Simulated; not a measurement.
# K3As (model cell, started as anti-ReO3 type): phonon inputs changed

Which inputs matter for the phonons of K3As (model cell, started as anti-ReO3 type), and which break the run?

Main program and level: unnamed code; DFT PBEsol, scalar-relativistic, plane waves, PAW.

The structure was built from a prototype and need not be the compound's stable phase.

## (1) The structure

The structure is cubic, space group Pm-3m (No. 221). The conventional cell has a = 6.432 Å, b = 6.432 Å, c = 6.432 Å, α = 90.00°, β = 90.00°, γ = 90.00°. As has 6 K at 3.22 Å nearest. Nearest to K lie 2 As at 3.22 Å. Farther neighbours are not listed.

## (2) Linear response at the zone centre

The cell comes from relaxations at this level that are not shown. The zone centre is the only wavevector solved here; it holds the modes that light can see, as far as symmetry allows. No field response is asked, since the mesh shows no gap.

Input file input.yaml:

```yaml
crystal:
  lattice:
    - [6.4322185243, 0.0, 0.0]
    - [0.0, 6.4322185243, 0.0]
    - [0.0, 0.0, 6.4322185243]
  atoms:
    - { symbol: As, position: [0.0, 0.0, 0.0] }
    - { symbol: K, position: [0.5, 0.0, 0.0] }
    - { symbol: K, position: [0.0, 0.5, 0.0] }
    - { symbol: K, position: [0.0, 0.0, 0.5] }
kpoints:
  mp_grid: { grid: [6, 6, 6] }
hamiltonian:
  xc: pbesol
scf:
  occupations: { method: methfessel_paxton, width: 0.15 }
output:
  eigenvalues: true
phonons:
  method: dfpt
```

Launch:

```sh
dft run input.yaml --threads 4 --pin off --max-ram 7168MiB --backend cpu --events-out ev --progress --plain --runs-dir out
```

Numbers of over 12 decimals in the logs are rounded to 6 here.

Log:

```text
zone centre: on kpoints.mp_grid the ground state, and the responses unless they are solved on pairs of k-points, stand on 64 of the mesh's 216 k-points, reduced under 8 symmetry operations, with k and −k counted as one. Each operation leaves every solved displacement unchanged or reverses it
Engine: dft, x86_64-unknown-linux-gnu
Pseudopotentials: kind: paw
Pseudopotential: As, paw, valence charge 15, recommended cutoff 420 eV (normal), As.paw
Pseudopotential: K, paw, valence charge 9, recommended cutoff 420 eV (normal), K.paw
Functional definition: PBEsol
  exchange = pbesol_x
  correlation = pbesol_c
Crystal: 4 atoms, lattice volume = 266.123 Å³
Basis set: ecut = 420 eV, 5185 PW (Γ), exchange–correlation on 90×90×90 points (8 copies of the dense FFT grid, shifted against one another)
Bands: 26, of which v1, the nominal top of the filled ones, is band 21 counted from 1 (20 counted from 0)
Symmetry: 48 space group operations
k-points: 64 of 216 (irreducible under 8 space group operations)
Non-local potential: As, projectors of the file, l = 0: 2, l = 1: 2, l = 2: 3, l = 3: 1
Non-local potential: K, projectors of the file, l = 0: 3, l = 1: 2, l = 2: 2
PAW form: soft (Blöchl's): semilocal exchange-correlation on the pseudo side does not see the compensation charge
PAW frozen core: As, regenerated for the run's functional, and the local potential with it (the file was generated under x = pbe(κ = 0.804, μ = 0.219515), c = pbe(β = 0.066725))
PAW frozen core: K, regenerated for the run's functional, and the local potential with it (the file was generated under x = pbe(κ = 0.804, μ = 0.219515), c = pbe(β = 0.066725))
PAW one-centre angular grid: As, 590 points (default); XC on 64 Gauss nodes
PAW one-centre angular grid: K, 110 points (default); XC on 64 Gauss nodes
Initial density: superposition of atomic densities (neutral atoms: chi_scale 0, normalization atom), corrected by the library's trained network
Initial wavefunctions: pseudopotential atomic-orbital guess
Functional: x = pbesol(κ = 0.804, μ = 0.123457), c = pbesol(β = 0.046)
SCF iter   1: F=—  HF=-9361.881956 eV  |F-HF|=—  |Δ(HF+E_count)|=         —  Δρ=2.62e-3  dr2=6.69e-2  ethr=1.77e-3  ⟨swp⟩=6.9  Hψ=8217  notcnv=0
preconditioner: auto → LDOS  [insulator: Δε(μ)=0.101 eV  Ē_g=12.952 eV  σ=0.150 eV  W_gap=0.51  n_scr=32 (ndim 8)  ℏωp=11.6 eV  f_vac=0.416  D(μ)=2.23/eV (n_scr^D=6)  ε∞_Penn≈1.8  β→1.0]
SCF iter   2: F=—  HF=-9361.873873 eV  |F-HF|=—  |Δ(HF+E_count)|=   8.08e-3  S|Δr|=    0.00e0  Δρ=9.15e-4  dr2=8.98e-3  ethr=1.59e-4  ⟨swp⟩=2.0  Hψ=2431  notcnv=0
SCF iter   3: F=—  HF=-9361.872762 eV  |F-HF|=—  |Δ(HF+E_count)|=   1.11e-3  S|Δr|=    0.00e0  Δρ=2.96e-4  dr2=5.50e-4  ethr=2.14e-5  ⟨swp⟩=2.0  Hψ=2968  notcnv=0
SCF iter   4: F=—  HF=-9361.872705 eV  |F-HF|=—  |Δ(HF+E_count)|=   5.69e-5  S|Δr|=    0.00e0  Δρ=8.86e-5  dr2=2.58e-5  ethr=1.31e-6  ⟨swp⟩=2.0  Hψ=2977  notcnv=0
SCF iter   5: F=—  HF=-9361.872695 eV  |F-HF|=—  |Δ(HF+E_count)|=   1.03e-5  S|Δr|=    0.00e0  Δρ=3.21e-5  dr2=3.67e-6  ethr=6.13e-8  ⟨swp⟩=2.0  Hψ=2973  notcnv=0
SCF iter   6: F=—  HF=-9361.872645 eV  |F-HF|=—  |Δ(HF+E_count)|=   5.05e-5  S|Δr|=    0.00e0  Δρ=6.39e-6  dr2=1.75e-7  ethr=8.74e-9  ⟨swp⟩=2.0  Hψ=2971  notcnv=0
SCF iter   7: F=—  HF=-9361.872645 eV  |F-HF|=—  |Δ(HF+E_count)|=   8.05e-8  S|Δr|=    0.00e0  Δρ=1.20e-6  dr2=2.82e-9  ethr=4.17e-10  ⟨swp⟩=3.0  Hψ=2985  notcnv=0
SCF iter   8: F=—  HF=-9361.872645 eV  |F-HF|=—  |Δ(HF+E_count)|=   5.34e-9  S|Δr|=    0.00e0  Δρ=1.37e-7  dr2=1.03e-10  ethr=6.72e-12  ⟨swp⟩=2.0  Hψ=2977  notcnv=0
SCF iter   9: F=-9361.872645 eV  HF=-9361.872645 eV  |F-HF|=1.82e-12  |Δ(HF+E_count)|=  8.37e-11  S|Δr|=    0.00e0  Δρ=1.47e-8  dr2=2.28e-12  ethr=1.00e-12  ⟨swp⟩=9.6  Hψ=7291  notcnv=0
SCF 1 converged in 9 iterations: F = -9361.872645 eV  dr2 = 2.28e-12
  greatest PAW one-centre occupation: 0.999 electrons in one spin orbital (limit 2), on the As atom at site 0 (counted from 0), in its partial waves of l = 2
DFPT response loops at Γ: preconditioner auto → none (partly filled bands, converged f_vac=0.412); β = 0.50; Broyden in place of MSR1
SCF converged after 9 iterations
Stability not checked: this state was not tested for a lower state beside it, because cold or Methfessel-Paxton smearing, or corrected tetrahedra, fill the levels in a way that the test cannot read (fill_not_monotonic; see scf.lower_state_search)
Free energy (F): -9361.872645 eV
Harris-Foulkes:  -9361.872645 eV  (|F-HF|=1.82e-12)
Internal energy: -9361.876161 eV  (E = F + TS)
E sigma→0 (E₀):  -9361.873524 eV
Entropy (-TS):   0.003516 eV (0.879 meV/atom)
Fermi energy:    1.394271 eV
Step filling:    the computed levels leave a gap of 0.0000 eV = 0.0 smearing widths at the electron count; against every level under it full and every level over it empty, smearing changes F+E_penalty+E_count by +3.469 meV and its σ→0 estimate by +2.590 meV
--- Per-component energies (eV) ---
  E_band       = -742.597793
  E_kinetic    = 862.477472
  E_local      = -5752.539253  (includes V_loc(G=0)·N_el)
  E_nonlocal   = -627.207041
  E_hartree    = 2599.612473
  E_xc         = -476.811256
  E_vxc        = -567.208662  (∫ρ·V_xc dr)
  E_paw        = -4078.511799  (= ΣΔE_a)
  E_vpaw       = 142.654662  (= ΣTr[D̂ρ^β])
  E_aug_tail   = -0.000002  (compensation charges beyond the density's cutoff)
  E_ewald      = -1890.186839
  E_core_change = 1.290084  (= ΣΔE_core)
  E_smearing   = 0.003516  (= −TS)
  E_closure    = 0.000000  (closes the sum)
  Σ components = -9361.872645   (vs F -9361.872645, Δ=0.00e0)
--- Band table (eV; the first three rows and the last of 64) ---
  k-point 0: bands = [... 17 lower, -7.2381, 1.0556, 1.3096, 1.3096, 1.3096, 3.7986, 3.7986, 4.8642, ... 1 higher]
  k-point 1: bands = [... 17 lower, -7.2116, 0.8350, 1.3017, 1.3017, 1.4726, 3.6477, 3.9171, 4.6436, ... 1 higher]
  k-point 2: bands = [... 17 lower, -7.1576, 0.5113, 1.2858, 1.2858, 1.8208, 3.0775, 4.2381, 4.4202, ... 1 higher]
  k-point 63: bands = [... 17 lower, -6.9186, 0.5097, 0.5097, 0.5097, 3.1264, 3.2929, 3.2929, 3.2929, ... 1 higher]
--- Phonons (Γ-DFPT): 3 representative perturbations + reference, on 64 of 216 k-points (Σ response iterations 10) ---
  k mesh reduced under 8 symmetry operations, with k and −k counted as one. Each operation leaves every solved displacement unchanged or reverses it
  ASR residual: 1.112e-5 → 0.000e0 eV/Å²; symmetrization residual: 5.640e-6 eV/Å²
  ASR residual per site (eV/Å²): 4.29e-6 1.11e-5 1.11e-5 1.11e-5
  Γ frequencies (cm⁻¹): 0.00 0.00 0.00 41.06 41.06 41.06 69.08 69.08 69.08 161.75 161.75 161.75
  non-analytic LO–TO correction: not included (Born effective charges unavailable; polar crystals: no LO–TO splitting at Γ)
```

Run time: 15 s. Hardware: 4 threads of AMD EPYC 9R45 (Zen 5), shared host; peak memory 1.8 GiB; 56 s of CPU time.

This step gave:

| Item | Value |
| --- | --- |
| volume per atom | 66.53 Å³ |
| gap on the k-mesh | 0 eV |
| sum-rule residual before enforcement | 1.11e-5 eV/Å² |
| point group | m-3m |
| highest optical mode at the zone centre (no LO-TO term) | 161.8 cm⁻¹ |
| lowest optical zone-centre mode | 41.06 cm⁻¹ |

Patterns of degenerate modes are one choice out of their space. Modes at Γ, with each element's share of the kinetic energy:

| mode | frequency (cm⁻¹) | symmetry | As % | K % |
| --- | --- | --- | --- | --- |
| 1 | 0.0 | acoustic | 39 | 61 |
| 2 | 0.0 | acoustic | 39 | 61 |
| 3 | 0.0 | acoustic | 39 | 61 |
| 4 | 41.1 | T2u | 0 | 100 |
| 5 | 41.1 | T2u | 0 | 100 |
| 6 | 41.1 | T2u | 0 | 100 |
| 7 | 69.1 | T1u | 33 | 67 |
| 8 | 69.1 | T1u | 33 | 67 |
| 9 | 69.1 | T1u | 33 | 67 |
| 10 | 161.8 | T1u | 28 | 72 |
| 11 | 161.8 | T1u | 28 | 72 |
| 12 | 161.8 | T1u | 28 | 72 |

Displacements in mode 6 (41.1 cm⁻¹), the largest set to 1:
```
As1  0.00  0.00  0.00
K2   0.00 -1.00  0.00
K3  -0.01  0.00  0.00
K4   0.01  1.00  0.00
```

Displacements in mode 12 (161.8 cm⁻¹), the largest set to 1:
```
As1  0.00  0.01 -0.45
K2   0.00  0.00 -0.07
K3   0.00 -0.02 -0.07
K4   0.00  0.00  1.00
```

Before it was imposed, the acoustic sum rule was missed by 1.1e-5 eV/Å². Small misses are needed for a sound result but don't prove that mesh and cutoff are converged. The lowest optical mode is real, 41.1 cm⁻¹.

## (3) Test: fixed occupations

The change under test: fixed occupations. Fixed occupations suit insulators. Against the base run the input also has a 1×1×1 q mesh and a cap on SCF iterations.

input.yaml, the sections that differ from step 2:

```yaml
scf:
  occupations: { method: fixed }
  max_iter: 70
phonons:
  method: dfpt
  qmesh: [1, 1, 1]
  temperatures: { t_max: 1000, t_step: 50 }
  qpath:
    path:
      - [[0.0, 0.0, 0.0], [0.0, 0.5, 0.0], [0.5, 0.5, 0.0], [0.0, 0.0, 0.0], [0.5, 0.5, 0.5], [0.0, 0.5, 0.0]]
      - [[0.5, 0.5, 0.5], [0.5, 0.5, 0.0]]
    npoints: 10
# crystal, kpoints, hamiltonian, output: as in step 2
```

Log:

```text
zone centre: on kpoints.mp_grid the ground state, and the responses unless they are solved on pairs of k-points, stand on 64 of the mesh's 216 k-points, reduced under 8 symmetry operations, with k and −k counted as one. Each operation leaves every solved displacement unchanged or reverses it
Engine: dft, x86_64-unknown-linux-gnu
Pseudopotentials: kind: paw
Pseudopotential: As, paw, valence charge 15, recommended cutoff 420 eV (normal), As.paw
Pseudopotential: K, paw, valence charge 9, recommended cutoff 420 eV (normal), K.paw
Functional definition: PBEsol
  exchange = pbesol_x
  correlation = pbesol_c
Crystal: 4 atoms, lattice volume = 266.123 Å³
Basis set: ecut = 420 eV, 5185 PW (Γ), exchange–correlation on 90×90×90 points (8 copies of the dense FFT grid, shifted against one another)
Bands: 26, of which v1, the nominal top of the filled ones, is band 21 counted from 1 (20 counted from 0)
Symmetry: 48 space group operations
k-points: 64 of 216 (irreducible under 8 space group operations)
Non-local potential: As, projectors of the file, l = 0: 2, l = 1: 2, l = 2: 3, l = 3: 1
Non-local potential: K, projectors of the file, l = 0: 3, l = 1: 2, l = 2: 2
PAW form: soft (Blöchl's): semilocal exchange-correlation on the pseudo side does not see the compensation charge
PAW frozen core: As, regenerated for the run's functional, and the local potential with it (the file was generated under x = pbe(κ = 0.804, μ = 0.219515), c = pbe(β = 0.066725))
PAW frozen core: K, regenerated for the run's functional, and the local potential with it (the file was generated under x = pbe(κ = 0.804, μ = 0.219515), c = pbe(β = 0.066725))
PAW one-centre angular grid: As, 590 points (default); XC on 64 Gauss nodes
PAW one-centre angular grid: K, 110 points (default); XC on 64 Gauss nodes
Initial density: superposition of atomic densities (neutral atoms: chi_scale 0, normalization atom), corrected by the library's trained network
Initial wavefunctions: pseudopotential atomic-orbital guess
Functional: x = pbesol(κ = 0.804, μ = 0.123457), c = pbesol(β = 0.046)
SCF iter   1: F=—  HF=-9361.884651 eV  |F-HF|=—  |Δ(HF+E_count)|=         —  Δρ=2.54e-3  dr2=6.12e-2  ethr=1.77e-3  ⟨swp⟩=4.9  Hψ=6764  notcnv=0  defer=175
preconditioner: auto → Resta (q_TF=auto, 2.006 Å⁻¹)  ε∞=1.8  [insulator: Δε(μ)=0.000 eV  Ē_g=12.958 eV  n_scr=32 (ndim 8)  ℏωp=11.6 eV  f_vac=0.416  ε∞_Penn≈1.8]
SCF iter   2: F=—  HF=-9361.878663 eV  |F-HF|=—  |Δ(HF+E_count)|=   5.99e-3  Δρ=1.47e-3  dr2=1.72e-2  ethr=1.46e-4  ⟨swp⟩=2.9  Hψ=2682  notcnv=0  defer=181
SCF iter   3: F=—  HF=-9361.875448 eV  |F-HF|=—  |Δ(HF+E_count)|=   3.21e-3  Δρ=5.95e-4  dr2=8.54e-4  ethr=4.09e-5  ⟨swp⟩=2.9  Hψ=2075  notcnv=0  defer=178
SCF iter   4: F=—  HF=-9361.876123 eV  |F-HF|=—  |Δ(HF+E_count)|=   6.75e-4  Δρ=1.00e-4  dr2=5.82e-5  ethr=2.03e-6  ⟨swp⟩=2.1  Hψ=3090  notcnv=0  defer=178
SCF iter   5: F=—  HF=-9361.876142 eV  |F-HF|=—  |Δ(HF+E_count)|=   1.86e-5  Δρ=4.29e-5  dr2=9.48e-6  ethr=1.38e-7  ⟨swp⟩=2.0  Hψ=2995  notcnv=0  defer=162
SCF iter   6: F=—  HF=-9361.876163 eV  |F-HF|=—  |Δ(HF+E_count)|=   2.09e-5  Δρ=1.47e-5  dr2=2.21e-6  ethr=2.26e-8  ⟨swp⟩=2.0  Hψ=2945  notcnv=0  defer=114
SCF iter   7: F=—  HF=-9361.876111 eV  |F-HF|=—  |Δ(HF+E_count)|=   5.21e-5  Δρ=1.62e-6  dr2=2.39e-8  ethr=5.27e-9  ⟨swp⟩=3.0  Hψ=3001  notcnv=0  defer=74
SCF iter   8: F=—  HF=-9361.876111 eV  |F-HF|=—  |Δ(HF+E_count)|=   1.18e-8  Δρ=3.93e-7  dr2=1.22e-9  ethr=5.68e-11  ⟨swp⟩=2.0  Hψ=2947  notcnv=0  defer=74
SCF iter   9: F=—  HF=-9361.876111 eV  |F-HF|=—  |Δ(HF+E_count)|=  5.46e-11  Δρ=5.55e-8  dr2=1.04e-11  ethr=2.90e-12  ⟨swp⟩=2.0  Hψ=2945  notcnv=0  defer=74
SCF iter  10: F=-9361.876111 eV  HF=-9361.876111 eV  |F-HF|=0.00e0  |Δ(HF+E_count)|=  1.82e-11  Δρ=6.56e-9  dr2=1.50e-13  ethr=1.00e-12  ⟨swp⟩=12.2  Hψ=9062  notcnv=0
WARN: a fill by count may have filled part of one level: at k-index 0 the highest filled band, 1.312373 eV, and the lowest empty band, 1.312373 eV, stand 0.000e0 eV apart, within the solve's uncertainty, 3.162e-6 eV. If they are one level, whatever splits it, however little, can move the result. A smearing (`scf.occupations.method` with a `width`) well over the split that the run's distortions make, where the deck ca [...]
SCF 1 converged in 10 iterations: F = -9361.876111 eV  dr2 = 1.50e-13
[...]
Step failed. What follows is not a result of the run: it is the report of the last solve that finished, which converged after 10 SCF iterations.
Free energy (F): -9361.876111 eV
Harris-Foulkes:  -9361.876111 eV  (|F-HF|=0.00e0)
Internal energy: -9361.876111 eV  (E = F + TS)
E sigma→0 (E₀):  -9361.876111 eV
Fermi energy:    1.312373 eV
--- Per-component energies (eV) ---
  E_band       = -742.511565
  E_kinetic    = 862.487207
  E_local      = -5752.630031  (includes V_loc(G=0)·N_el)
  E_nonlocal   = -627.207543
  E_hartree    = 2599.701847
  E_xc         = -476.816661
  E_vxc        = -567.215854  (∫ρ·V_xc dr)
  E_paw        = -4078.514173  (= ΣΔE_a)
  E_vpaw       = 142.650961  (= ΣTr[D̂ρ^β])
  E_aug_tail   = -0.000002  (compensation charges beyond the density's cutoff)
  E_ewald      = -1890.186839
  E_core_change = 1.290084  (= ΣΔE_core)
  E_smearing   = -0.000000  (= −TS)
  E_closure    = -0.000000  (closes the sum)
  Σ components = -9361.876111   (vs F -9361.876111, Δ=0.00e0)
--- Band table (eV; the first three rows and the last of 64) ---
  k-point 0: bands = [... 17 lower, -7.2346, 1.0566, 1.3124, 1.3124, 1.3124, 3.7996, 3.7996, 4.8651, ... 1 higher]
  k-point 1: bands = [... 17 lower, -7.2080, 0.8368, 1.3044, 1.3044, 1.4745, 3.6489, 3.9180, 4.6445, ... 1 higher]
  k-point 2: bands = [... 17 lower, -7.1540, 0.5135, 1.2885, 1.2885, 1.8222, 3.0790, 4.2391, 4.4211, ... 1 higher]
  k-point 63: bands = [... 17 lower, -6.9150, 0.5122, 0.5122, 0.5122, 3.1276, 3.2940, 3.2940, 3.2940, ... 1 higher]
End of that report.
Error: a DFPT response about bands that are each full or empty needs each spin channel's highest filled band to stand apart from its lowest empty one at every k-point that it solves. Channel 0 fills its lowest 21 bands, and at k = (0, 0, 0) (k in fractional coordinates) the highest filled band, 1.312373 eV, and the lowest empty band, 1.312373 eV, cannot be told apart: 0.000e0 eV apart, within the solve's uncertainty, [...]
```

Run time: 2.3 s. Hardware: 4 threads; peak memory 0.79 GiB.

The run stopped after its SCF cycle had converged; no result of it is taken.

The program's message: “a DFPT response about bands that are each full or empty needs each spin channel's highest filled band to stand apart from its lowest empty one at every k-point that it solves. Channel 0 fills its lowe …”

The fault put into the input: fixed occupations on a metal.

(Part 1 of 2 ends here.)

[Logs are printed without paths, hosts, clocks, repeated set-up lines and the standing remarks that a program may print on its own settings, such as how far it seeks lower states.]

[Hosts, paths, dates, database ids (printed as entryN), source tags and the programs' standing remarks are cut or masked in the printed files.]
